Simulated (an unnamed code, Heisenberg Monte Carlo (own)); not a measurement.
# Pd/1 ML Co on Pd(001), 2 substrate layers, relaxed: checking a spin model with pencil and paper

Task: from a short table of exchange couplings for Pd/1 ML Co on Pd(001), 2 substrate layers, relaxed, derive the molecular field and what follows from it.

Main program and level: unnamed code; LDA; plane-wave spin-polarised DFT, collinear, PAW, exchange couplings from one run's states; PAW set soft_1.

In doubt: warnings of the run leave room for a lower electronic state (unnamed code), so energies may not be the lowest and differences between runs may mislead; couplings from runs with rigid moments are approximate, which bears on exchange couplings and what follows from them.

## (1) Set-up

The cell holds 4 atoms: 3 Pd and 1 Co. Cell: a = 2.753 Å, b = 2.753 Å, c = 19.473 Å, α = 90.0°, β = 90.0°, γ = 90.0°. Relaxed from a cell built as: pseudomorphic film on a typed substrate lattice, hard-sphere layer spacings, unrelaxed, 14 A of vacuum. Vacuum lies along c.

## (2) Given

input.yaml

```yaml
crystal:
  lattice:
    - [2.752767, 0.0, 0.0]
    - [0.0, 2.752767, 0.0]
    - [0.0, 0.0, 19.472987]
  atoms:
    - { symbol: Pd, position: [0.0, 0.0, 0.36675118] }
    - { symbol: Pd, position: [0.5, 0.5, 0.46376227] }
    - { symbol: Co, position: [0.0, 0.0, 0.54824035], spin: 2.0 }
    - { symbol: Pd, position: [0.5, 0.5, 0.6306562] }
magnetization:
  spin_polarized: true
kpoints:
  mp_grid: { grid: [12, 12, 1] }
  band_path:
    path: [[0.0, 0.0, 0.0], [0.0, 0.5, 0.0], [0.5, 0.5, 0.0], [0.0, 0.0, 0.0]]
    npoints: 11
hamiltonian:
  xc: lda
  pseudopotentials: { kind: paw, paw: { folder: soft_1 }, xc_functional: pbe }
scf:
  occupations: { method: fermi_dirac, width: 0.1 }
  lower_state_search: "off"
output:
  write_bands: true
  eigenstates:
    nscf_kmesh: { grid: [22, 22, 1] }
    top_band: c54
    exchange_couplings: { magnetic: [{ species: Co }] }
checkpoint:
  read: ground.run
```

On the command line:

```sh
> dft run input.yaml --threads 4 --pin off --max-ram 8192MiB --backend cpu --events-out ev --progress --plain --runs-dir out
```

Numbers of over 12 decimals in the logs are rounded to 6 here.

The program printed:

```text
Engine: dft, aarch64-unknown-linux-gnu
Pseudopotentials: kind: paw
Pseudopotential: Pd, paw, valence charge 18, recommended cutoff 420 eV (normal), soft_1/Pd.paw
Pseudopotential: Co, paw, valence charge 17, recommended cutoff 420 eV (normal), soft_1/Co.paw
Functional definition: SPW92
  exchange = slater_x
  correlation = pw_c
Crystal: 4 atoms, lattice volume = 147.561 Å³
[...]
k-point 0 ↑: bands = [... 32 lower, 2.7757, 2.7757, 2.9836, 3.2231, 3.5747, 3.5747, 3.6855, 5.0432, ... 4 higher]
  k-point 1 ↑: bands = [... 32 lower, 2.5848, 2.9767, 3.1086, 3.1572, 3.3394, 3.5517, 3.6727, 5.3897, ... 4 higher]
  k-point 2 ↑: bands = [... 32 lower, 2.3906, 2.7906, 2.9280, 3.0679, 3.4512, 3.6754, 3.7354, 6.1257, ... 4 higher]
  k-point 27 ↓: bands = [... 32 lower, 4.2113, 4.2874, 4.4854, 4.5042, 7.3879, 7.3879, 10.4605, 10.4605, ... 4 higher]
[key lines of the parts left out:]
SCF converged after 3 iterations
Magnetization: 2.7621 μB (36.8810 up, 34.1190 down)
Free energy (F): -25594.668715 eV
Fermi energy:    3.818927 eV
```

Wall time 10 min (4 threads of Arm Neoverse N1, shared host); peak memory 2.4 GiB; 40 min of CPU time.

This run about the ferromagnetic state, at constrained moments, gave the couplings below. The convention is E = −Σ J_ij e_i·e_j over ordered pairs of unit vectors, so every pair counts twice and J > 0 favours parallel moments. The Co atoms that carry the moments see the same couplings, so one of them stands for all; s is +1 for neighbours whose moment is parallel in this state and −1 for opposed ones.

```
distance (Å)  neighbours z   s  J (meV)
        2.75             4  +1     17.5
        3.89             4  +1     8.72
        5.51             4  +1     1.51
        6.16             8  +1    0.534
        7.79             4  +1   -0.645
```

Shells beyond 7.79 Å are left out: from this cut on the running sum stays, over the next shells, within 2.5 % of the sum out to 8.3 Å, so closeness to the program's value is partly built in; the exercise shows the formula.

## (3) Mean-field temperature

In mean field each spin sees h = 2 J₀ m along its own direction, with J₀ = Σ z s J (the 2 comes from counting each pair twice). For classical unit spins m = coth x − 1/x with x = h/k_BT, which is x/3 for small x, so order sets in at k_BT = 2 J₀/3.

| distance (Å) | z × s × J | term (meV) | running J₀ (meV) | 2 J₀/3k_B (K) |
| --- | --- | --- | --- | --- |
| 2.75 | 4 × (+1) × (17.5) | 70 | 70 | 542 |
| 3.89 | 4 × (+1) × (8.72) | 34.9 | 105 | 811 |
| 5.51 | 4 × (+1) × (1.51) | 6.04 | 111 | 858 |
| 6.16 | 8 × (+1) × (0.534) | 4.27 | 115 | 891 |
| 7.79 | 4 × (+1) × (-0.645) | -2.58 | 113 | 871 |

With k_B = 0.08617 meV/K: T = 2 × 112.6 / (3 × 0.08617) = 871 K. The program, summing all shells, gives 863 K.

## (4) A magnon energy

A small precession e_i ∝ exp(iq·R_i) about the ferromagnet obeys ħω(q) = (2g/μ)[J(0) − J(q)], without damping, with g = 2, μ = 2.756 the moment in Bohr magnetons that a rotation carries, and J(q) = Σ J cos(q·R). At the point M, q = (0.500, 0.500, 0.000) in fractions of the reciprocal vectors:

| distance (Å) | z | Σ cos(q·R) | (z − Σ cos) × J (meV) |
| --- | --- | --- | --- |
| 2.75 | 4 | -4.00 | 140 |
| 3.89 | 4 | 4.00 | 0 |
| 5.51 | 4 | 4.00 | 0 |
| 6.16 | 8 | -8.00 | 8.54 |
| 7.79 | 4 | 4.00 | 0 |

The sum is 149 meV, so ħω = 4 × 148.5 / 2.756 = 216 meV. The program's branch has 212 meV there.

## (5) A check against total energies

The energy of a collinear order is −Σ z s J a spin, with the signs s of that order. Summed by program over every pair out to 8.3 Å, against the free energies of self-consistent runs at a smearing of 0.1 eV (meV a magnetic atom, above «ferro +»; q in fractions of the reciprocal vectors of the smallest cell):

| typed order | from the couplings | self-consistent | largest moment (μB) |
| --- | --- | --- | --- |
| antiferro q=(0,1/2,0) +− | 144 | 152 | 1.80 |
| antiferro q=(1/2,1/2,0) +− | 148 | 159 | 1.80 |

## (6) Summary of results

| Item | Value |
| --- | --- |
| J₀ from the table | 113 meV |
| mean-field temperature by hand | 871 K |
| mean-field temperature of the program | 863 K |
| magnon at M, by hand and by the program | 216 and 212 meV |

**Reading.** The table gives J₀ = 113 meV and a mean-field temperature of 871 K, 1.0 % from the program's value. Summed by distance, the neighbours at 2.75 Å support the order most, with 70 meV. The couplings miss the energies of the other orders by up to 7 %; leaving out the last 1 Å of pairs moves the sums by up to 0.870 meV.

To bear in mind: Isotropic couplings in fewer than three dimensions give no order above 0 K, so the mean-field number is a scale of the couplings and no transition. In sibling runs with other settings (the kind of rotation and strain; 1 of 4 at rigid moments) the mean-field temperature, where this order stays the lowest by its couplings, runs from 597 to 913 K. This exercise is set only for crystals whose listed pairs give the program's mean-field value within 4 %, so that agreement is no test of the method. Temperatures are for classical spins of fixed length. The self-consistent state leaves out spin–orbit coupling, though moments sit on 4d or 5d atoms. The program's own search for lower states was off in the run that this rests on.

[Logs and program files are shortened in this print: banners, set-up blocks, solver, clock and traceback lines can be left out without a mark of their own.]

[Logs are printed without paths, hosts, clocks, repeated set-up lines and the standing remarks that a program may print on its own settings, such as how far it seeks lower states.]

[Hosts, paths, dates, database ids (printed as entryN), source tags and the programs' standing remarks are cut or masked in the printed files.]

[Where a cell is said to come from a database of computed structures, the database is the Materials Project.]
